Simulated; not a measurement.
# Simulated STM of H2O on Rh(111), top site

Aim: Tersoff-Hamann images and vacuum spectra of H2O on Rh(111), top site.

Calculated with an electronic-structure code; plane-wave DFT, PBE-D3(BJ), built-in PAW, in the first sound run; inputs show where later runs differ.

### 1. The starting structure

The cell holds 30 atoms: 27 Rh, 1 O and 2 H. Its edges and angles: a = 8.061 Å, b = 8.061 Å, c = 23.688 Å, α = 90.0°, β = 90.0°, γ = 60.0°. Vacuum lies along c.

### 2. Relaxation

The structure is relaxed first, because levels and dipoles at a surface follow the positions of the outer atoms.

Contents of input.yaml:

```yaml
crystal:
  lattice:
    - [8.0610173055, 0.0, 0.0]
    - [4.0305086528, 6.9810457669, 0.0]
    - [0.0, 0.0, 23.6878620458]
  atoms:
    - { symbol: Rh, position: [0.11111111, 0.11111111, 0.3588335656] }
    - { symbol: Rh, position: [0.11111111, 0.44444444, 0.3588335656] }
    - { symbol: Rh, position: [0.11111111, 0.77777778, 0.3588335656] }
    - { symbol: Rh, position: [0.44444444, 0.11111111, 0.3588335656] }
    - { symbol: Rh, position: [0.44444444, 0.44444444, 0.3588335656] }
    - { symbol: Rh, position: [0.44444444, 0.77777778, 0.3588335656] }
    - { symbol: Rh, position: [0.77777778, 0.11111111, 0.3588335656] }
    - { symbol: Rh, position: [0.77777778, 0.44444444, 0.3588335656] }
    - { symbol: Rh, position: [0.77777778, 0.77777778, 0.3588335656] }
    - { symbol: Rh, position: [0.22222222, 0.22222222, 0.4514519294] }
    - { symbol: Rh, position: [0.22222222, 0.55555556, 0.4514519294] }
    - { symbol: Rh, position: [0.22222222, 0.88888889, 0.4514519294] }
    - { symbol: Rh, position: [0.55555556, 0.22222222, 0.4514519294] }
    - { symbol: Rh, position: [0.55555556, 0.55555556, 0.4514519294] }
    - { symbol: Rh, position: [0.55555556, 0.88888889, 0.4514519294] }
    - { symbol: Rh, position: [0.88888889, 0.22222222, 0.4514519294] }
    - { symbol: Rh, position: [0.88888889, 0.55555556, 0.4514519294] }
    - { symbol: Rh, position: [0.88888889, 0.88888889, 0.4514519294] }
    - { symbol: Rh, position: [0.0, 0.0, 0.5440702931] }
    - { symbol: Rh, position: [0.0, 0.33333333, 0.5440702931] }
    - { symbol: Rh, position: [0.0, 0.66666667, 0.5440702931] }
    - { symbol: Rh, position: [0.33333333, 0.0, 0.5440702931] }
    - { symbol: Rh, position: [0.33333333, 0.33333333, 0.5440702931] }
    - { symbol: Rh, position: [0.33333333, 0.66666667, 0.5440702931] }
    - { symbol: Rh, position: [0.66666667, 0.0, 0.5440702931] }
    - { symbol: Rh, position: [0.66666667, 0.33333333, 0.5440702931] }
    - { symbol: Rh, position: [0.66666667, 0.66666667, 0.5440702931] }
    - { symbol: O, position: [0.9715272363, 0.0569455274, 0.6411664344] }
    - { symbol: H, position: [0.1089190963, 0.9715272363, 0.6411664344] }
    - { symbol: H, position: [0.9195536674, 0.9715272363, 0.6411664344] }
kpoints:
  mp_grid: { grid: [4, 4, 1] }
hamiltonian:
  xc: pbe
  dispersion: d3bj
scf:
  occupations: { method: fermi_dirac, width: 0.1 }
  convergence: { dr2_threshold: 1.0e-08 }
efield:
  axis: 3
  dipole_correction: true
  ramp_position: 0.97
  ramp_width: 0.06
relax:
  f_tol: 0.015
  max_steps: 90
  constraints: [{ sites: [0, 1, 2, 3, 4, 5, 6, 7, 8] }]
output:
  write_potential: true
  write_density: true
  volumetric_format: npy
```

On the command line:

```console
$ dft run input.yaml --threads 4 --pin off --max-ram 12288MiB --backend cpu --events-out ev --progress --plain --runs-dir out
```

Numbers of over 12 decimals in the logs are rounded to 6 here.

The program printed:

```text
Engine: dft, x86_64-unknown-linux-gnu
Pseudopotentials: kind: paw
Pseudopotential: Rh, paw, valence charge 17, recommended cutoff 420 eV (normal), Rh.paw
Pseudopotential: O, paw, valence charge 6, recommended cutoff 420 eV (normal), O.paw
Pseudopotential: H, paw, valence charge 1, recommended cutoff 420 eV (normal), H.paw
Functional definition: PBE
  parameter kappa = 0.804
  parameter beta = 0.066725
  exchange = pbe_x(kappa = kappa, mu = beta*pi^2/3)
  correlation = pbe_c(beta = beta)
Crystal: 30 atoms, lattice volume = 1333.019 Å³
Basis set: ecut = 420 eV, 26089 PW (Γ), exchange–correlation on 108×108×320 points (8 copies of the dense FFT grid, shifted against one another)
Bands: 281, of which v1, the nominal top of the filled ones, is band 234 counted from 1 (233 counted from 0)
Symmetry: 2 space group operations
Space group: Cm (ITA 8), of the structure as read, at distance tolerance 1.1e-4 Å
k-points: 7 of 16 (time reversal used)
Non-local potential: Rh, projectors of the file, l = 0: 3, l = 1: 2, l = 2: 2, l = 3: 1
Non-local potential: O, projectors of the file, l = 0: 2, l = 1: 2, l = 2: 1
Non-local potential: H, projectors of the file, l = 0: 2, l = 1: 1
PAW form: soft (Blöchl's): semilocal exchange-correlation on the pseudo side does not see the compensation charge
PAW one-centre angular grid: Rh, 590 points (default); XC on 64 Gauss nodes
PAW one-centre angular grid: O, 110 points (default); XC on 64 Gauss nodes
PAW one-centre angular grid: H, 110 points (default); XC on 64 Gauss nodes
Initial density: superposition of atomic densities (neutral atoms: chi_scale 0, normalization atom), corrected by the library's trained network
Initial wavefunctions: pseudopotential atomic-orbital guess
Functional: x = pbe(κ = 0.804, μ = 0.219515), c = pbe(β = 0.066725)
SCF iter   1: F=—  HF=-173475.601960 eV  |F-HF|=—  |Δ(HF+E_count)|=         —  Δρ=7.06e-3  dr2=3.96e0  ethr=1.77e-3  p=0.214 e·Å  D=2.90e-2 V/Å  ΔV_dip=-0.69 eV  dr2_dipole=9.74e-1  V_vac-E_F(+/−)=4.27/4.96 eV  ⟨swp⟩=7.6  Hψ=8310  notcnv=0  defer=30
efield: sawtooth ramp at fractional position 0.9700 (set: `efield.ramp_position`, or a place that a band, a saddle search or an elastic batch's reference lends), width 0.0600; the density the first Hamiltonian is built on has a dipole p = 0.214 e·Å; the dipole correction subtracts the counter field D = 2.90e-2 V/Å, which shifts the + side's vacuum level by -0.69 eV against the − side's; the planar-averaged density in the ramp window peaks in size at 9.1e-6 e/Å³
preconditioner: auto → LDOS  [metal: Δε(μ)=0.022 eV  Ē_g=5.367 eV  σ=0.100 eV  W_gap=0.06  n_scr=250 (ndim 8)  ℏωp=16.1 eV  f_vac=0.645  D(μ)=48.92/eV (n_scr^D=384)  β→1.0]
SCF iter   2: F=—  HF=-173475.534534 eV  |F-HF|=—  |Δ(HF+E_count)|=   6.74e-2  Δρ=2.93e-3  dr2=6.63e-2  ethr=8.47e-4  p=0.164 e·Å  D=2.23e-2 V/Å  ΔV_dip=-0.53 eV  dr2_dipole=7.40e-4  V_vac-E_F(+/−)=4.57/5.10 eV  ⟨swp⟩=2.4  Hψ=2350  notcnv=0  defer=79
SCF iter   3: F=—  HF=-173475.538648 eV  |F-HF|=—  |Δ(HF+E_count)|=   4.11e-3  Δρ=1.74e-3  dr2=8.32e-2  ethr=1.42e-5  p=0.163 e·Å  D=2.21e-2 V/Å  ΔV_dip=-0.52 eV  dr2_dipole=6.78e-4  V_vac-E_F(+/−)=4.59/5.11 eV  ⟨swp⟩=3.0  Hψ=4508  notcnv=0  defer=79
SCF iter   4: F=—  HF=-173475.529739 eV  |F-HF|=—  |Δ(HF+E_count)|=   8.91e-3  Δρ=5.07e-4  dr2=4.71e-3  ethr=1.42e-5  p=0.156 e·Å  D=2.12e-2 V/Å  ΔV_dip=-0.50 eV  dr2_dipole=6.21e-5  V_vac-E_F(+/−)=4.61/5.11 eV  ⟨swp⟩=2.1  Hψ=2740  notcnv=0  defer=79
SCF iter   5: F=—  HF=-173475.530087 eV  |F-HF|=—  |Δ(HF+E_count)|=   3.49e-4  Δρ=2.19e-4  dr2=1.55e-3  ethr=1.01e-6  p=0.154 e·Å  D=2.09e-2 V/Å  ΔV_dip=-0.50 eV  dr2_dipole=3.03e-5  V_vac-E_F(+/−)=4.61/5.11 eV  ⟨swp⟩=3.3  Hψ=4582  notcnv=0  defer=79
SCF iter   6: F=—  HF=-173475.530008 eV  |F-HF|=—  |Δ(HF+E_count)|=   7.93e-5  Δρ=5.95e-5  dr2=1.30e-4  ethr=3.31e-7  p=0.153 e·Å  D=2.08e-2 V/Å  ΔV_dip=-0.49 eV  dr2_dipole=1.85e-6  V_vac-E_F(+/−)=4.62/5.11 eV  ⟨swp⟩=2.0  Hψ=2567  notcnv=0  defer=79
SCF iter   7: F=—  HF=-173475.530013 eV  |F-HF|=—  |Δ(HF+E_count)|=   4.62e-6  Δρ=1.96e-5  dr2=1.02e-5  ethr=2.78e-8  p=0.153 e·Å  D=2.08e-2 V/Å  ΔV_dip=-0.49 eV  dr2_dipole=6.69e-7  V_vac-E_F(+/−)=4.62/5.11 eV  ⟨swp⟩=2.0  Hψ=2792  notcnv=0  defer=79
SCF iter   8: F=—  HF=-173475.531229 eV  |F-HF|=—  |Δ(HF+E_count)|=   1.22e-3  Δρ=7.24e-6  dr2=8.15e-7  ethr=2.18e-9  p=0.153 e·Å  D=2.08e-2 V/Å  ΔV_dip=-0.49 eV  dr2_dipole=2.00e-10  V_vac-E_F(+/−)=4.62/5.11 eV  ⟨swp⟩=2.3  Hψ=2957  notcnv=0  defer=74
SCF iter   9: F=—  HF=-173475.531232 eV  |F-HF|=—  |Δ(HF+E_count)|=   3.58e-6  Δρ=2.40e-6  dr2=1.05e-7  ethr=1.74e-10  p=0.153 e·Å  D=2.08e-2 V/Å  ΔV_dip=-0.49 eV  dr2_dipole=4.36e-11  V_vac-E_F(+/−)=4.62/5.11 eV  ⟨swp⟩=2.0  Hψ=2984  notcnv=0  defer=74
SCF iter  10: F=—  HF=-173475.531233 eV  |F-HF|=—  |Δ(HF+E_count)|=   6.15e-7  Δρ=8.95e-7  dr2=2.07e-8  ethr=2.25e-11  p=0.153 e·Å  D=2.08e-2 V/Å  ΔV_dip=-0.49 eV  dr2_dipole=3.37e-10  V_vac-E_F(+/−)=4.62/5.11 eV  ⟨swp⟩=2.0  Hψ=2821  notcnv=0  defer=74
SCF iter  11: F=-173475.531233 eV  HF=-173475.531233 eV  |F-HF|=3.88e-8  |Δ(HF+E_count)|=   1.98e-7  Δρ=3.20e-7  dr2=1.39e-9  ethr=2.14e-12  p=0.153 e·Å  D=2.08e-2 V/Å  ΔV_dip=-0.49 eV  dr2_dipole=2.29e-12  V_vac-E_F(+/−)=4.62/5.11 eV  ⟨swp⟩=8.7  Hψ=12500  notcnv=0
SCF 1 converged in 11 iterations: F = -173475.531233 eV  dr2 = 1.39e-9
  greatest PAW one-centre occupation: 1.000 electrons in one spin orbital (limit 2), on the Rh atom at site 17 (counted from 0), in its partial waves of l = 0
relax step   1: F+E_penalty+E_count = -173475.53123306 eV  Δ(F+E_penalty+E_count) = +0.000e0 eV  max|allowed force component| = 5.720e-1 eV/Å  Δτ_max = 0.0000 Å  (11 SCF iters, accepted)
Initial density: handed on by an earlier stage of this run
Initial wavefunctions: those handed on with the density
iter 1 solved again at ethr=1.76e-3 eV; its pass at ethr=3.10e-3 eV (dr2=8.20e0 eV) is discarded
SCF iter   1: F=—  HF=-173475.930925 eV  |F-HF|=—  |Δ(HF+E_count)|=         —  Δρ=1.47e-2  dr2=8.16e0  ethr=1.76e-3  p=0.153 e·Å  D=2.08e-2 V/Å  ΔV_dip=-0.49 eV  dr2_dipole=1.78e0  V_vac-E_F(+/−)=4.58/5.07 eV  ⟨swp⟩=1.1  Hψ=7527  notcnv=0  defer=64
[...]
SCF iter   4: F=—  HF=-173475.821374 eV  |F-HF|=—  |Δ(HF+E_count)|=   1.32e-3  Δρ=7.98e-6  dr2=1.18e-6  ethr=3.13e-9  p=0.198 e·Å  D=2.69e-2 V/Å  ΔV_dip=-0.64 eV  dr2_dipole=4.29e-8  V_vac-E_F(+/−)=4.45/5.08 eV  ⟨swp⟩=3.0  Hψ=3019  notcnv=0  defer=91
SCF iter   5: F=—  HF=-173475.821374 eV  |F-HF|=—  |Δ(HF+E_count)|=   1.46e-9  Δρ=2.59e-6  dr2=1.51e-7  ethr=2.53e-10  p=0.198 e·Å  D=2.69e-2 V/Å  ΔV_dip=-0.64 eV  dr2_dipole=6.50e-9  V_vac-E_F(+/−)=4.45/5.08 eV  ⟨swp⟩=3.0  Hψ=3671  notcnv=0  defer=91
SCF iter   6: F=—  HF=-173475.821374 eV  |F-HF|=—  |Δ(HF+E_count)|=   1.12e-7  Δρ=1.25e-6  dr2=3.98e-8  ethr=3.22e-11  p=0.198 e·Å  D=2.69e-2 V/Å  ΔV_dip=-0.64 eV  dr2_dipole=1.19e-10  V_vac-E_F(+/−)=4.45/5.08 eV  ⟨swp⟩=2.0  Hψ=2834  notcnv=0  defer=91
SCF iter   7: F=-173475.821374 eV  HF=-173475.821374 eV  |F-HF|=1.88e-8  |Δ(HF+E_count)|=   3.78e-8  Δρ=5.16e-7  dr2=7.65e-9  ethr=2.14e-12  p=0.198 e·Å  D=2.69e-2 V/Å  ΔV_dip=-0.64 eV  dr2_dipole=2.35e-10  V_vac-E_F(+/−)=4.45/5.08 eV  ⟨swp⟩=7.4  Hψ=13325  notcnv=0
SCF 7 converged in 7 iterations: F = -173475.821374 eV  dr2 = 7.65e-9
relax step   7: F+E_penalty+E_count = -173475.82137431 eV  Δ(F+E_penalty+E_count) = -6.194e-5 eV  max|allowed force component| = 1.207e-2 eV/Å  Δτ_max = 0.0134 Å  (7 SCF iters, accepted)
NSCF: frozen V_eff on 7 k-points
the band table was solved once a step of the walk had ended and its energy, with any forces and stress, was formed, with the checks that follow a solve (8000 applications of the Hamiltonian). They found nothing against the state; the energy, forces and stress were not computed again (output.eigenvalues in the input reference)
WARN: The output density's exchange-correlation potential varies sharply where the density is thin. Do not read a vacuum level from v_tot or v_xc, or from such a field of the output density. On a cell that repeats whose density bears no net charge and no dipole along the vacuum's axis use v_es (v_loc + v_h of the components); under efield.dipole_correction with no amplitude use v_es + v_field, which holds any externa [...]
SCF converged after 7 iterations
Free energy (F): -173475.821374 eV
Harris-Foulkes:  -173475.821374 eV  (|F-HF|=1.88e-8)
Internal energy: -173474.255604 eV  (E = F + TS)
E sigma→0 (E₀):  -173475.038489 eV
Entropy (-TS):   -1.565770 eV (-52.192 meV/atom)
Fermi energy:    2.940142 eV
Dipole field:    D = 0.026934 V/Å  (p = 0.198416 e·Å, saw-weighted, corrected)
Work function:   Φ+ = 4.4457 eV   Φ− = 5.0837 eV
Levels:          The Fermi level and band energies are counted from a zero that moves with the ramp; work functions are not
--- Per-component energies (eV) ---
  E_band       = -11173.589735
  E_kinetic    = 15663.244521
  E_local      = -776195.661758  (includes V_loc(G=0)·N_el)
  E_nonlocal   = 9652.414955
  E_hartree    = 377336.405460
  E_xc         = -6061.354585
  E_vxc        = -7608.328538  (∫ρ·V_xc dr)
  E_paw        = -97015.686770  (= ΣΔE_a)
  E_vpaw       = -7372.079572  (= ΣTr[D̂ρ^β])
  E_aug_tail   = 0.023029  (compensation charges beyond the density's cutoff)
  E_efield     = 0.002672  (sawtooth field / dipole correction)
  E_vefield    = 14.028563  (∫n·V_field dr)
  E_ewald      = 303158.259430
  E_disp       = -11.902560  (pairwise vdW)
  E_smearing   = -1.565770  (= −TS)
  E_closure    = 0.000000  (closes the sum)
  Σ components = -173475.821374   (vs F -173475.821374, Δ=0.00e0)
--- Forces (eV/Å), atoms counted from 1 ---
  atom   1  Rh    -0.02367388     0.00069823     0.05020990
  atom   2  Rh    -0.00740270     0.00517862    -0.04873858
  atom   3  Rh     0.00000000     0.01316625     0.03363646
  atom   4  Rh     0.00000000     0.00384608    -0.02749919
  atom   5  Rh     0.00740270     0.00517862    -0.04873858
  atom   6  Rh    -0.01756880    -0.00067255    -0.00173061
  atom   7  Rh     0.02367388     0.00069823     0.05020990
  atom   8  Rh    -0.00000000    -0.02463945    -0.00662973
  atom   9  Rh     0.01756880    -0.00067255    -0.00173061
  atom  10  Rh     0.00002943    -0.00005120     0.00025257
  atom  11  Rh     0.00000000     0.00035977    -0.00020833
  atom  12  Rh    -0.00015454    -0.00028615     0.00020839
  atom  13  Rh    -0.00002943    -0.00005120     0.00025257
  atom  14  Rh     0.00025648    -0.00029843     0.00030052
  atom  15  Rh     0.00000000     0.00015074     0.00009062
  atom  16  Rh    -0.00000000    -0.00075956    -0.00134555
  atom  17  Rh    -0.00025648    -0.00029843     0.00030052
  atom  18  Rh     0.00015454    -0.00028615     0.00020839
  atom  19  Rh    -0.00000000    -0.00018126     0.00134557
  atom  20  Rh    -0.00002829     0.00012066     0.00118521
  atom  21  Rh    -0.00119514    -0.00046751    -0.00139825
  atom  22  Rh    -0.00021789     0.00062133     0.00011836
  atom  23  Rh    -0.00000000    -0.00085228    -0.00004052
  atom  24  Rh     0.00119514    -0.00046751    -0.00139825
  atom  25  Rh     0.00021789     0.00062133     0.00011836
  atom  26  Rh     0.00002829     0.00012066     0.00118521
  atom  27  Rh    -0.00000000    -0.00045142     0.00020010
  atom  28  O      0.00000000     0.01206987    -0.00236022
  atom  29  H     -0.00228004    -0.00618420     0.00101584
  atom  30  H      0.00228004    -0.00618420     0.00101584
  max |Σ_I F_I| component: 3.59e-5 eV/Å
--- Band table (eV; the first three rows and the last of 7) ---
  k-point 0: bands = [... 230 lower, 2.8488, 2.8534, 2.8789, 2.8913, 2.8996, 2.9016, 2.9358, 2.9385, ... 43 higher]
  k-point 1: bands = [... 230 lower, 2.8016, 2.8534, 2.8709, 2.9134, 2.9645, 3.0623, 3.0718, 3.0810, ... 43 higher]
  k-point 2: bands = [... 230 lower, 2.7126, 2.7628, 2.8332, 2.8382, 3.1187, 3.1410, 3.2103, 3.2119, ... 43 higher]
  k-point 6: bands = [... 230 lower, 2.8262, 2.9214, 2.9649, 3.0176, 3.0284, 3.0588, 3.1244, 3.1801, ... 43 higher]
--- Relaxed structure (7 steps of the walk, 7 accepted, 0 SCFs on fresh bases) ---
  F+E_penalty+E_count = -173475.82137431 eV   max|allowed force component| = 1.207e-2 eV/Å
  atoms:
    - { symbol: Rh, position: [0.111111, 0.111111, 0.358834] }
    - { symbol: Rh, position: [0.111111, 0.444444, 0.358834] }
    - { symbol: Rh, position: [0.111111, 0.777778, 0.358834] }
    - { symbol: Rh, position: [0.444444, 0.111111, 0.358834] }
    - { symbol: Rh, position: [0.444444445, 0.444444, 0.358834] }
    - { symbol: Rh, position: [0.444444, 0.777778, 0.358834] }
    - { symbol: Rh, position: [0.777778, 0.111111, 0.358834] }
    - { symbol: Rh, position: [0.777778, 0.444444, 0.358834] }
    - { symbol: Rh, position: [0.777778, 0.777778, 0.358834] }
    - { symbol: Rh, position: [0.222141, 0.222226, 0.449550] }
    - { symbol: Rh, position: [0.222130, 0.555740, 0.449510] }
    - { symbol: Rh, position: [0.220887, 0.889555, 0.450083] }
    - { symbol: Rh, position: [0.555634, 0.222226, 0.449550] }
    - { symbol: Rh, position: [0.555761, 0.555570, 0.449342] }
    - { symbol: Rh, position: [0.555619, 0.888762, 0.449261] }
    - { symbol: Rh, position: [0.889619, 0.220762, 0.450276] }
    - { symbol: Rh, position: [0.888669, 0.555570, 0.449342] }
    - { symbol: Rh, position: [0.889558, 0.889555, 0.450083] }
    - { symbol: Rh, position: [-0.000835396, 0.00167079, 0.542479] }
    - { symbol: Rh, position: [0.000184302, 0.335095, 0.540207] }
    - { symbol: Rh, position: [0.000154851, 0.665162, 0.540175] }
    - { symbol: Rh, position: [0.335013, 0.000142439, 0.540186] }
    - { symbol: Rh, position: [0.333099, 0.333802, 0.540441] }
    - { symbol: Rh, position: [0.334683, 0.665162, 0.540175] }
    - { symbol: Rh, position: [0.664844, 0.000142439, 0.540186] }
    - { symbol: Rh, position: [0.664720, 0.335095, 0.540207] }
    - { symbol: Rh, position: [0.666507, 0.666987, 0.540417] }
    - { symbol: O, position: [1.008800, -0.017600, 0.639588] }
    - { symbol: H, position: [0.147378, 0.897429, 0.643159] }
    - { symbol: H, position: [0.955193, 0.897429, 0.643159] }
```

Run time: 4.6 min. Hardware: 4 threads of Intel Xeon 6975P-C (Granite Rapids), shared host; peak memory 7 GiB.

This run has no spin polarisation although its electron count is odd.

Step by step:

```
step  energy less that of the first step (eV)  largest force component (eV/Å)
   1                                   0.0000                          0.5720
   2                                  -0.2170                          0.9582
   3                                  -0.2741                          0.3080
   4                                  -0.2880                          0.0812
   5                                  -0.2895                          0.0568
   6                                  -0.2901                          0.0098
   7                                  -0.2901                          0.0121
```

The run keeps the 2 symmetry operations that it works with, so distortions that break them were not tested.

The atoms that moved most (Å):

```
atom      dx      dy      dz  length
 O28   0.000  -0.520  -0.037   0.522
 H29   0.011  -0.517   0.047   0.520
 H30  -0.011  -0.517   0.047   0.520
Rh25  -0.014   0.001  -0.092   0.093
Rh22   0.014   0.001  -0.092   0.093
Rh24   0.005  -0.011  -0.092   0.093
Rh21  -0.005  -0.011  -0.092   0.093
Rh26  -0.009   0.012  -0.092   0.093
```

Numbers from this step:

- energy at zero smearing: -173475.0385 eV
- work function, upper face: 4.446 eV
- work function, lower face: 5.084 eV
- dipole along the normal: 0.1984 e·Å
- step between the vacuum levels: -0.6380 eV

The relaxation took 7 steps and lowered the energy by 0.29 eV; the largest force on the free atoms ends at 0.012 eV/Å.

The work function of the upper face is 4.45 eV.

[end of part 1 of 3]

[Logs are printed without paths, hosts, clocks, repeated set-up lines and the standing remarks that a program may print on its own settings, such as how far it seeks lower states.]

[Hosts, paths, dates, database ids (printed as entryN), source tags and the programs' standing remarks are cut or masked in the printed files.]
